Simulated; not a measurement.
## Simulated STM of Cr monolayer on V(100), started antiferromagnetic

Wanted: filled- and empty-state images of Cr monolayer on V(100), started antiferromagnetic.

Method: plane-wave DFT, PBE, built-in PAW, in the first sound run; inputs show where later runs differ.

In doubt: warnings of the run leave room for a lower electronic state, so energies may not be the lowest and differences between runs may mislead.

## 1. The structure

The cell holds 12 atoms: 10 V and 2 Cr. Cell: a = 4.271 Å, b = 4.271 Å, c = 24.467 Å, α = 90.0°, β = 90.0°, γ = 90.0°. Vacuum lies along c.

Coordinates:

```cif
data_structure
_symmetry_space_group_name_H-M 'P 1'
_symmetry_Int_Tables_number 1
_cell_length_a 4.2709
_cell_length_b 4.2709
_cell_length_c 24.4671
_cell_angle_alpha 90.000
_cell_angle_beta 90.000
_cell_angle_gamma 90.000
_cell_volume 446.30
loop_
_atom_site_label
_atom_site_type_symbol
_atom_site_fract_x
_atom_site_fract_y
_atom_site_fract_z
_atom_site_occupancy
V1 V 0.00000 0.50000 0.34741 1
V2 V 0.50000 0.00000 0.34741 1
V3 V 0.00000 0.00000 0.40912 1
V4 V 0.50000 0.50000 0.40912 1
V5 V 0.00000 0.50000 0.47084 1
V6 V 0.50000 0.00000 0.47084 1
V7 V 0.00000 0.00000 0.53255 1
V8 V 0.50000 0.50000 0.53255 1
V9 V 0.00000 0.50000 0.59427 1
V10 V 0.50000 0.00000 0.59427 1
Cr11 Cr 0.00000 0.00000 0.65259 1
Cr12 Cr 0.50000 0.50000 0.65259 1
```

## 2. Relaxation

The structure is relaxed first, because levels and dipoles at a surface follow the positions of the outer atoms.

The input, input.yaml:

```yaml
crystal:
  lattice:
    - [4.2709249584, 0.0, 0.0]
    - [0.0, 4.2709249584, 0.0]
    - [0.0, 0.0, 24.4670980392]
  atoms:
    - { symbol: V, position: [0.0, 0.5, 0.347405319] }
    - { symbol: V, position: [0.5, 0.0, 0.347405319] }
    - { symbol: V, position: [0.0, 0.0, 0.4091208522] }
    - { symbol: V, position: [0.5, 0.5, 0.4091208522] }
    - { symbol: V, position: [0.0, 0.5, 0.4708363853] }
    - { symbol: V, position: [0.5, 0.0, 0.4708363853] }
    - { symbol: V, position: [0.0, 0.0, 0.5325519185] }
    - { symbol: V, position: [0.5, 0.5, 0.5325519185] }
    - { symbol: V, position: [0.0, 0.5, 0.5942674516] }
    - { symbol: V, position: [0.5, 0.0, 0.5942674516] }
    - { symbol: Cr, position: [0.0, 0.0, 0.652594681], spin: 3.0 }
    - { symbol: Cr, position: [0.5, 0.5, 0.652594681], spin: -3.0 }
magnetization:
  spin_polarized: true
kpoints:
  mp_grid: { grid: [7, 7, 1] }
hamiltonian:
  xc: pbe
scf:
  occupations: { method: fermi_dirac, width: 0.1 }
  convergence: { dr2_threshold: 1.0e-08 }
efield:
  axis: 3
  dipole_correction: true
  ramp_position: 0.97
  ramp_width: 0.06
relax:
  f_tol: 0.015
  max_steps: 90
  constraints: [{ sites: [0, 1, 2, 3] }]
output:
  write_potential: true
  write_density: true
  volumetric_format: npy
```

On the command line:

```bash
$ dft run input.yaml --threads 4 --pin off --max-ram 6144MiB --backend cpu --events-out ev --progress --plain --runs-dir out
```

Numbers of over 12 decimals in the logs are rounded to 6 here.

The log of the run:

```text
Engine: dft, x86_64-unknown-linux-gnu
Pseudopotentials: kind: paw
Pseudopotential: V, paw, valence charge 13, recommended cutoff 420 eV (normal), V.paw
Pseudopotential: Cr, paw, valence charge 14, recommended cutoff 420 eV (normal), Cr.paw
Functional definition: PBE
  parameter kappa = 0.804
  parameter beta = 0.066725
  exchange = pbe_x(kappa = kappa, mu = beta*pi^2/3)
  correlation = pbe_c(beta = beta)
Crystal: 12 atoms, lattice volume = 446.299 Å³
Basis set: ecut = 420 eV, 8665 PW (Γ), exchange–correlation on 60×60×360 points (8 copies of the dense FFT grid, shifted against one another)
Bands: 99, of which v1, the nominal top of the filled ones, is band 79 counted from 1 (78 counted from 0)
Symmetry: 8 space group operations
k-points: 10 of 49
Non-local potential: V, projectors of the file, l = 0: 3, l = 1: 2, l = 2: 3, l = 3: 1
Non-local potential: Cr, projectors of the file, l = 0: 3, l = 1: 2, l = 2: 3, l = 3: 1
PAW form: soft (Blöchl's): semilocal exchange-correlation on the pseudo side does not see the compensation charge
PAW one-centre angular grid: V, 590 points (default); XC on 64 Gauss nodes
PAW one-centre angular grid: Cr, 590 points (default); XC on 64 Gauss nodes
Initial density: superposition of atomic densities (neutral atoms: chi_scale 0, normalization atom)
Starting moments: Σ|m| = 6 μB on 2 of 12 sites
Initial wavefunctions: pseudopotential atomic-orbital guess
Functional: x = pbe(κ = 0.804, μ = 0.219515), c = pbe(β = 0.066725)
SCF iter   1: F=—  HF=-35854.448629 eV  |F-HF|=—  |Δ(HF+E_count)|=         —  Δρ=9.29e-2 (↑9.28e-2 ↓9.29e-2)  dr2=6.00e2  dr2_m=6.62e0  M=0.000 μB ∫|m|=2.497 μB  β_m=0.30  ethr=3.10e-3  p=0.000 e·Å  D=6.85e-7 V/Å  ΔV_dip=-0.00 eV  dr2_dipole=1.79e1  V_vac-E_F(+/−)=8.67/8.67 eV  ⟨swp⟩=9.7  Hψ=9835  notcnv=0
Mixer restart at iter 1: flushing history
efield: sawtooth ramp at fractional position 0.9700 (set: `efield.ramp_position`, or a place that a band, a saddle search or an elastic batch's reference lends), width 0.0600; the density the first Hamiltonian is built on has a dipole p = 0.000 e·Å; the dipole correction subtracts the counter field D = 6.85e-7 V/Å, which shifts the + side's vacuum level by -0.00 eV against the − side's; the planar-averaged density in the ramp window peaks in size at 9.4e-6 e/Å³
preconditioner: auto → LDOS  [metal: Δε(μ)=0.174 eV  Ē_g=3.868 eV  σ=0.100 eV  W_gap=0.38  n_scr=96 (ndim 8)  ℏωp=13.8 eV  f_vac=0.543  D(μ)=5.57/eV (n_scr^D=22)]
spin=Collinear: LDOS preconditioning applied to the charge; magnetization (m = ρ↑ − ρ↓) channel mixes plain (no charge-response kernel on spin).
SCF iter   2: F=—  HF=-35876.017474 eV  |F-HF|=—  |Δ(HF+E_count)|=    2.16e1  Δρ=5.88e-2 (↑5.86e-2 ↓5.88e-2)  dr2=1.78e2  dr2_m=7.00e-1  M=0.001 μB ∫|m|=5.409 μB  β_m=0.25  ethr=3.10e-3  p=0.259 e·Å  D=1.05e-1 V/Å  ΔV_dip=-2.57 eV  dr2_dipole=4.77e1  V_vac-E_F(+/−)=2.46/5.04 eV  ⟨swp⟩=16.5  Hψ=15785  notcnv=1
density mixer auto → msr1: a metal under ldos (density of states about μ 3.84 of a free-electron gas's, 96 screened modes)
SCF iter   3: F=—  HF=-35874.135772 eV  |F-HF|=—  |Δ(HF+E_count)|=    1.88e0  Δρ=2.31e-2 (↑2.30e-2 ↓2.31e-2)  dr2=4.62e1  dr2_m=1.37e-1  M=-0.002 μB ∫|m|=5.234 μB  β_m=0.57  ethr=3.10e-3  p=0.119 e·Å  D=4.81e-2 V/Å  ΔV_dip=-1.18 eV  dr2_dipole=1.46e1  V_vac-E_F(+/−)=4.74/5.92 eV  ⟨swp⟩=9.8  Hψ=7046  notcnv=0
SCF iter   4: F=—  HF=-35873.031428 eV  |F-HF|=—  |Δ(HF+E_count)|=    1.10e0  Δρ=6.51e-3 (↑6.51e-3 ↓6.49e-3)  dr2=9.84e-1  dr2_m=2.50e-2  M=-0.003 μB ∫|m|=5.273 μB  β_m=0.59  ethr=3.10e-3  p=-0.028 e·Å  D=-1.12e-2 V/Å  ΔV_dip=0.27 eV  dr2_dipole=1.58e-1  V_vac-E_F(+/−)=4.44/4.17 eV  ⟨swp⟩=7.7  Hψ=4468  notcnv=0
SCF iter   5: F=—  HF=-35873.135404 eV  |F-HF|=—  |Δ(HF+E_count)|=   1.04e-1  Δρ=3.01e-3 (↑2.99e-3 ↓3.01e-3)  dr2=2.99e-1  dr2_m=1.58e-2  M=-0.002 μB ∫|m|=5.400 μB  β_m=0.65  ethr=6.23e-4  p=-0.021 e·Å  D=-8.60e-3 V/Å  ΔV_dip=0.21 eV  dr2_dipole=2.96e-2  V_vac-E_F(+/−)=4.30/4.09 eV  ⟨swp⟩=10.1  Hψ=4782  notcnv=0
SCF iter   6: F=—  HF=-35873.250830 eV  |F-HF|=—  |Δ(HF+E_count)|=         —  Δρ=5.49e-3 (↑5.49e-3 ↓5.47e-3)  dr2=2.99e-1  dr2_m=1.12e-1  M=-0.002 μB ∫|m|=6.030 μB  β_m=0.65  ethr=1.89e-4  p=-0.026 e·Å  D=-1.06e-2 V/Å  ΔV_dip=0.26 eV  dr2_dipole=1.27e-1  V_vac-E_F(+/−)=4.09/3.83 eV  ⟨swp⟩=5.7  Hψ=3773  notcnv=0
SCF iter   7: F=—  HF=-35873.245757 eV  |F-HF|=—  |Δ(HF+E_count)|=   5.07e-3  Δρ=3.21e-3 (↑3.21e-3 ↓3.19e-3)  dr2=1.03e-1  dr2_m=3.67e-2  M=-0.001 μB ∫|m|=6.154 μB  β_m=0.82  ethr=1.89e-4  p=-0.012 e·Å  D=-4.80e-3 V/Å  ΔV_dip=0.12 eV  dr2_dipole=1.54e-2  V_vac-E_F(+/−)=4.08/3.96 eV  ⟨swp⟩=2.6  Hψ=2469  notcnv=0
SCF iter   8: F=—  HF=-35873.244178 eV  |F-HF|=—  |Δ(HF+E_count)|=   1.58e-3  Δρ=3.30e-3 (↑3.30e-3 ↓3.30e-3)  dr2=1.12e-1  dr2_m=3.16e-2  M=-0.001 μB ∫|m|=6.341 μB  β_m=0.60  ethr=6.51e-5  p=-0.023 e·Å  D=-9.30e-3 V/Å  ΔV_dip=0.23 eV  dr2_dipole=4.35e-5  V_vac-E_F(+/−)=4.10/3.87 eV  ⟨swp⟩=2.2  Hψ=2575  notcnv=0
SCF iter   9: F=—  HF=-35873.244796 eV  |F-HF|=—  |Δ(HF+E_count)|=   6.17e-4  Δρ=1.80e-3 (↑1.77e-3 ↓1.80e-3)  dr2=4.15e-2  dr2_m=8.12e-3  M=-0.001 μB ∫|m|=6.432 μB  β_m=0.55  ethr=6.51e-5  p=-0.022 e·Å  D=-8.87e-3 V/Å  ΔV_dip=0.22 eV  dr2_dipole=2.11e-3  V_vac-E_F(+/−)=4.05/3.83 eV  ⟨swp⟩=2.3  Hψ=2474  notcnv=0
SCF iter  10: F=—  HF=-35873.247246 eV  |F-HF|=—  |Δ(HF+E_count)|=   2.45e-3  Δρ=1.18e-3 (↑1.18e-3 ↓1.16e-3)  dr2=2.16e-2  dr2_m=3.41e-3  M=0.001 μB ∫|m|=6.501 μB  β_m=0.77  ethr=2.63e-5  p=-0.020 e·Å  D=-7.94e-3 V/Å  ΔV_dip=0.19 eV  dr2_dipole=2.19e-3  V_vac-E_F(+/−)=4.03/3.83 eV  ⟨swp⟩=2.2  Hψ=2496  notcnv=0
SCF iter  11: F=—  HF=-35873.250135 eV  |F-HF|=—  |Δ(HF+E_count)|=   2.89e-3  Δρ=2.07e-4 (↑2.07e-4 ↓1.85e-4)  dr2=2.50e-3  dr2_m=5.33e-5  M=-0.001 μB ∫|m|=6.621 μB  β_m=0.81  ethr=1.36e-5  p=-0.014 e·Å  D=-5.69e-3 V/Å  ΔV_dip=0.14 eV  dr2_dipole=4.97e-4  V_vac-E_F(+/−)=3.97/3.83 eV  ⟨swp⟩=4.7  Hψ=3721  notcnv=0
SCF iter  12: F=—  HF=-35873.250130 eV  |F-HF|=—  |Δ(HF+E_count)|=   5.75e-6  Δρ=9.45e-5 (↑7.42e-5 ↓9.45e-5)  dr2=1.34e-4  dr2_m=1.71e-5  M=0.001 μB ∫|m|=6.636 μB  β_m=0.90  ethr=1.58e-6  p=-0.013 e·Å  D=-5.22e-3 V/Å  ΔV_dip=0.13 eV  dr2_dipole=7.65e-7  V_vac-E_F(+/−)=3.97/3.84 eV  ⟨swp⟩=2.1  Hψ=2744  notcnv=0
SCF iter  13: F=—  HF=-35873.250145 eV  |F-HF|=—  |Δ(HF+E_count)|=   1.58e-5  Δρ=8.57e-5 (↑6.08e-5 ↓8.57e-5)  dr2=5.14e-5  dr2_m=1.22e-5  M=-0.001 μB ∫|m|=6.644 μB  β_m=0.84  ethr=8.49e-8  p=-0.012 e·Å  D=-4.84e-3 V/Å  ΔV_dip=0.12 eV  dr2_dipole=1.61e-6  V_vac-E_F(+/−)=3.96/3.84 eV  ⟨swp⟩=2.6  Hψ=3227  notcnv=0
[...]
SCF iter   9: F=—  HF=-35873.391746 eV  |F-HF|=—  |Δ(HF+E_count)|=   1.48e-7  Δρ=6.61e-6 (↑6.61e-6 ↓6.29e-6)  dr2=3.96e-7  dr2_m=9.13e-8  M=0.000 μB ∫|m|=4.959 μB  β_m=0.82  ethr=6.28e-10  p=-0.011 e·Å  D=-4.48e-3 V/Å  ΔV_dip=0.11 eV  dr2_dipole=7.33e-10  V_vac-E_F(+/−)=3.94/3.83 eV  ⟨swp⟩=3.0  Hψ=4150  notcnv=0
SCF iter  10: F=—  HF=-35873.391746 eV  |F-HF|=—  |Δ(HF+E_count)|=   1.33e-7  Δρ=3.78e-6 (↑3.78e-6 ↓3.76e-6)  dr2=1.00e-7  dr2_m=3.98e-8  M=0.000 μB ∫|m|=4.960 μB  β_m=0.79  ethr=2.51e-10  p=-0.011 e·Å  D=-4.48e-3 V/Å  ΔV_dip=0.11 eV  dr2_dipole=3.22e-10  V_vac-E_F(+/−)=3.94/3.83 eV  ⟨swp⟩=2.4  Hψ=3066  notcnv=0
SCF iter  11: F=—  HF=-35873.391746 eV  |F-HF|=—  |Δ(HF+E_count)|=   1.29e-8  Δρ=2.28e-6 (↑2.23e-6 ↓2.28e-6)  dr2=5.59e-8  dr2_m=1.33e-8  M=0.000 μB ∫|m|=4.960 μB  β_m=0.77  ethr=6.34e-11  p=-0.011 e·Å  D=-4.48e-3 V/Å  ΔV_dip=0.11 eV  dr2_dipole=5.86e-9  V_vac-E_F(+/−)=3.94/3.83 eV  ⟨swp⟩=2.5  Hψ=3530  notcnv=0
SCF iter  12: F=—  HF=-35873.391746 eV  |F-HF|=—  |Δ(HF+E_count)|=   1.90e-8  Δρ=9.62e-7 (↑9.62e-7 ↓9.31e-7)  dr2=3.01e-8  dr2_m=1.15e-9  M=0.000 μB ∫|m|=4.960 μB  β_m=0.79  ethr=3.54e-11  p=-0.011 e·Å  D=-4.48e-3 V/Å  ΔV_dip=0.11 eV  dr2_dipole=5.37e-9  V_vac-E_F(+/−)=3.94/3.83 eV  ⟨swp⟩=3.3  Hψ=3610  notcnv=0
SCF iter  13: F=—  HF=-35873.391746 eV  |F-HF|=—  |Δ(HF+E_count)|=   4.02e-9  Δρ=7.79e-7 (↑7.79e-7 ↓7.55e-7)  dr2=3.43e-8  dr2_m=5.39e-10  M=0.000 μB ∫|m|=4.960 μB  β_m=0.84  ethr=1.91e-11  p=-0.011 e·Å  D=-4.48e-3 V/Å  ΔV_dip=0.11 eV  dr2_dipole=1.09e-8  V_vac-E_F(+/−)=3.94/3.83 eV  ⟨swp⟩=2.2  Hψ=2454  notcnv=0
SCF iter  14: F=-35873.391746 eV  HF=-35873.391746 eV  |F-HF|=1.15e-9  |Δ(HF+E_count)|=    0.00e0  Δρ=3.42e-7 (↑3.36e-7 ↓3.42e-7)  dr2=1.22e-9  dr2_m=3.19e-10  M=0.000 μB ∫|m|=4.960 μB  ethr=6.33e-12  p=-0.011 e·Å  D=-4.48e-3 V/Å  ΔV_dip=0.11 eV  dr2_dipole=2.29e-10  V_vac-E_F(+/−)=3.94/3.83 eV  ⟨swp⟩=7.2  Hψ=10663  notcnv=0
SCF 5 converged in 14 iterations: F = -35873.391746 eV  dr2 = 1.22e-9
relax step   5: F+E_penalty+E_count = -35873.39174606 eV  Δ(F+E_penalty+E_count) = -2.021e-3 eV  max|allowed force component| = 8.532e-3 eV/Å  Δτ_max = 0.0162 Å  (14 SCF iters, accepted)
NSCF: frozen V_eff on 10 k-points
the band table was solved once a step of the walk had ended and its energy, with any forces and stress, was formed, with the checks that follow a solve (8780 applications of the Hamiltonian). They found nothing against the state; the energy, forces and stress were not computed again (output.eigenvalues in the input reference)
WARN: The output density's exchange-correlation potential varies sharply where the density is thin. Do not read a vacuum level from v_tot or v_xc, or from such a field of the output density. On a cell that repeats whose density bears no net charge and no dipole along the vacuum's axis use v_es (v_loc + v_h of the components); under efield.dipole_correction with no amplitude use v_es + v_field, which holds any externa [...]
WARN: an SCF from ferromagnetic starting moments (0.00, 0.00, 0.00, 0.00, 0.00, 0.00, 0.00, 0.00, 0.00, 0.00, -3.00, -3.00 Bohr magnetons, atom by atom) was not made, by what the run has read of turns of its moments that order reads lower: the deck asks for what bars it, or types moments that do (magnetization.spin_polarized, in the input reference, names some of the keys), or the run goes by scf.lower_state_search: light, the default, which as a rule tries one only behind a close that has lost an order of both signs, or on which an open d or half-filled 4f shell of a PAW file has lost a moment that was set nearer to Hund's than to what is left; [rest of the remark cut]
SCF converged after 14 iterations
Magnetization: 0.0005 μB (79.0002 up, 78.9998 down)
Absolute magnetization: 5.0110 μB (∫|ρ↑−ρ↓|, with the PAW one-centre terms)
Spin contamination: 1.7071 ħ² per cell (⟨S²⟩ above its minimum at these occupations)
Per-site moments (μB) at R_I (Å): [(0.000306259, 1.078851), (0.000306259, 1.078851), (-0.068796, 1.059576), (0.068644, 1.059576), (-4.166419344760661e-5, 1.059576), (-4.166419344747778e-5, 1.059576), (-0.142878, 1.080360), (0.142888, 1.080359), (-4.086967745851708e-6, 1.017543), (-4.0869677459429215e-6, 1.017543), (1.779648, 1.017543), (-1.779649, 1.017543)]
Free energy (F): -35873.391746 eV
Harris-Foulkes:  -35873.391746 eV  (|F-HF|=1.15e-9)
Internal energy: -35872.825784 eV  (E = F + TS)
E sigma→0 (E₀):  -35873.108765 eV
Entropy (-TS):   -0.565962 eV (-47.164 meV/atom)
Fermi energy:    3.678225 eV
Dipole field:    D = -0.004468 V/Å  (p = -0.011020 e·Å, saw-weighted, corrected)
Work function:   Φ+ = 3.9435 eV   Φ− = 3.8341 eV
Levels:          The Fermi level and band energies are counted from a zero that moves with the ramp; work functions are not
--- Per-component energies (eV) ---
  E_band       = -3858.422710
  E_kinetic    = 4034.530402
  E_local      = -220451.334557  (includes V_loc(G=0)·N_el)
  E_nonlocal   = -287.750346
  E_hartree    = 108653.719252
  E_xc         = -1573.666909
  E_vxc        = -1996.141093  (∫ρ·V_xc dr)
  E_paw        = -13522.709301  (= ΣΔE_a)
  E_vpaw       = -2465.159516  (= ΣTr[D̂ρ^β])
  E_aug_tail   = 0.003442  (compensation charges beyond the density's cutoff)
  E_efield     = 0.000025  (sawtooth field / dipole correction)
  E_vefield    = -0.006060  (∫n·V_field dr)
  E_ewald      = 87274.382208
  E_smearing   = -0.565962  (= −TS)
  E_closure    = 0.000000  (closes the sum)
  Σ components = -35873.391746   (vs F -35873.391746, Δ=0.00e0)
--- Forces (eV/Å), atoms counted from 1 ---
  atom   1  V      0.00000000    -0.00000000     1.03122495
  atom   2  V      0.00000000    -0.00000000     1.03122495
  atom   3  V     -0.00000000    -0.00000000    -1.03503635
  atom   4  V     -0.00000000     0.00000000    -1.03503471
  atom   5  V     -0.00000000     0.00000000    -0.00218380
  atom   6  V     -0.00000000     0.00000000    -0.00218380
  atom   7  V      0.00000000    -0.00000000     0.00136675
  atom   8  V      0.00000000    -0.00000000     0.00136604
  atom   9  V      0.00000000     0.00000000     0.00853233
  atom  10  V      0.00000000     0.00000000     0.00853233
  atom  11  Cr    -0.00000000     0.00000000    -0.00392200
  atom  12  Cr    -0.00000000     0.00000000    -0.00391414
  max |Σ_I F_I| component: 2.75e-5 eV/Å
--- Band table (eV; the first three rows and the last of 20) ---
  k-point 0 ↑: bands = [... 75 lower, 3.6471, 3.6751, 3.9385, 3.9385, 3.9453, 3.9453, 4.0939, 4.0939, ... 16 higher]
  k-point 1 ↑: bands = [... 75 lower, 3.5563, 3.6152, 3.7449, 3.7702, 3.9439, 3.9621, 3.9974, 4.0522, ... 16 higher]
  k-point 2 ↑: bands = [... 75 lower, 3.1910, 3.4329, 3.4406, 3.6082, 3.7016, 3.8010, 3.9165, 4.0097, ... 16 higher]
  k-point 9 ↓: bands = [... 75 lower, 3.3077, 3.7656, 3.7743, 3.8339, 3.9300, 3.9905, 4.0750, 4.0838, ... 16 higher]
--- Relaxed structure (5 steps of the walk, 5 accepted, 0 SCFs on fresh bases) ---
  F+E_penalty+E_count = -35873.39174606 eV   max|allowed force component| = 8.532e-3 eV/Å
  atoms:
    - { symbol: V, position: [0.0, 0.500000, 0.347405319] }
    - { symbol: V, position: [0.500000, 0.0, 0.347405319] }
    - { symbol: V, position: [0.0, 0.0, 0.4091208522] }
    - { symbol: V, position: [0.500000, 0.500000, 0.4091208522] }
    - { symbol: V, position: [-3.751346454239773e-18, 0.500000, 0.467466] }
    - { symbol: V, position: [0.500000, 0, 0.467466] }
    - { symbol: V, position: [-3.3883992768858e-18, 0, 0.529508] }
    - { symbol: V, position: [0.500000, 0.500000, 0.529508] }
    - { symbol: V, position: [-3.100641343953193e-18, 0.500000, 0.591482] }
    - { symbol: V, position: [0.500000, 0, 0.591482] }
    - { symbol: Cr, position: [-1.1847888349706398e-17, 0, 0.641950] }
    - { symbol: Cr, position: [0.500000, 0.500000, 0.641950] }
```

Elapsed: 2.3 min, on 4 threads of Intel Xeon Platinum 8488C (Sapphire Rapids), shared host; peak memory 1.6 GiB.

Relaxation path:

```csv
step,energy less that of the first step (eV),largest force component (eV/Å)
1,0.0000,0.4616
2,-0.0902,0.3805
3,-0.1221,0.3000
4,-0.1396,0.0946
5,-0.1416,0.0085
```

The run keeps the 8 symmetry operations that it works with, so distortions that break them were not tested.

The atoms that moved most (Å):

```csv
atom,dx,dy,dz,length
Cr12,0.000,0.000,-0.260,0.260
Cr11,0.000,0.000,-0.260,0.260
V6,0.000,0.000,-0.082,0.082
V5,0.000,0.000,-0.082,0.082
V7,0.000,0.000,-0.074,0.074
V8,0.000,0.000,-0.074,0.074
V9,0.000,0.000,-0.068,0.068
V10,0.000,0.000,-0.068,0.068
```

This step gave:

| Quantity | Value |
| --- | --- |
| energy at zero smearing | -35873.1088 eV |
| work function, upper face | 3.943 eV |
| work function, lower face | 3.834 eV |
| dipole along the normal | -0.01102 e·Å |
| step between the vacuum levels | 0.1093 eV |

Site moment by atom:

```csv
atom,site moment (μB)
V1,0.00
V2,0.00
V3,-0.07
V4,0.07
V5,0.00
V6,0.00
V7,-0.14
V8,0.14
V9,0.00
V10,0.00
Cr11,1.78
Cr12,-1.78
```

The relaxation took 5 steps and lowered the energy by 0.14 eV; the largest force on the free atoms ends at 0.0085 eV/Å.

The work function of the upper face is 3.94 eV.

(Continued in part 2 of 4.)

[Logs are printed without paths, hosts, clocks, repeated set-up lines and the standing remarks that a program may print on its own settings, such as how far it seeks lower states.]

[Hosts, paths, dates, database ids (printed as entryN), source tags and the programs' standing remarks are cut or masked in the printed files.]
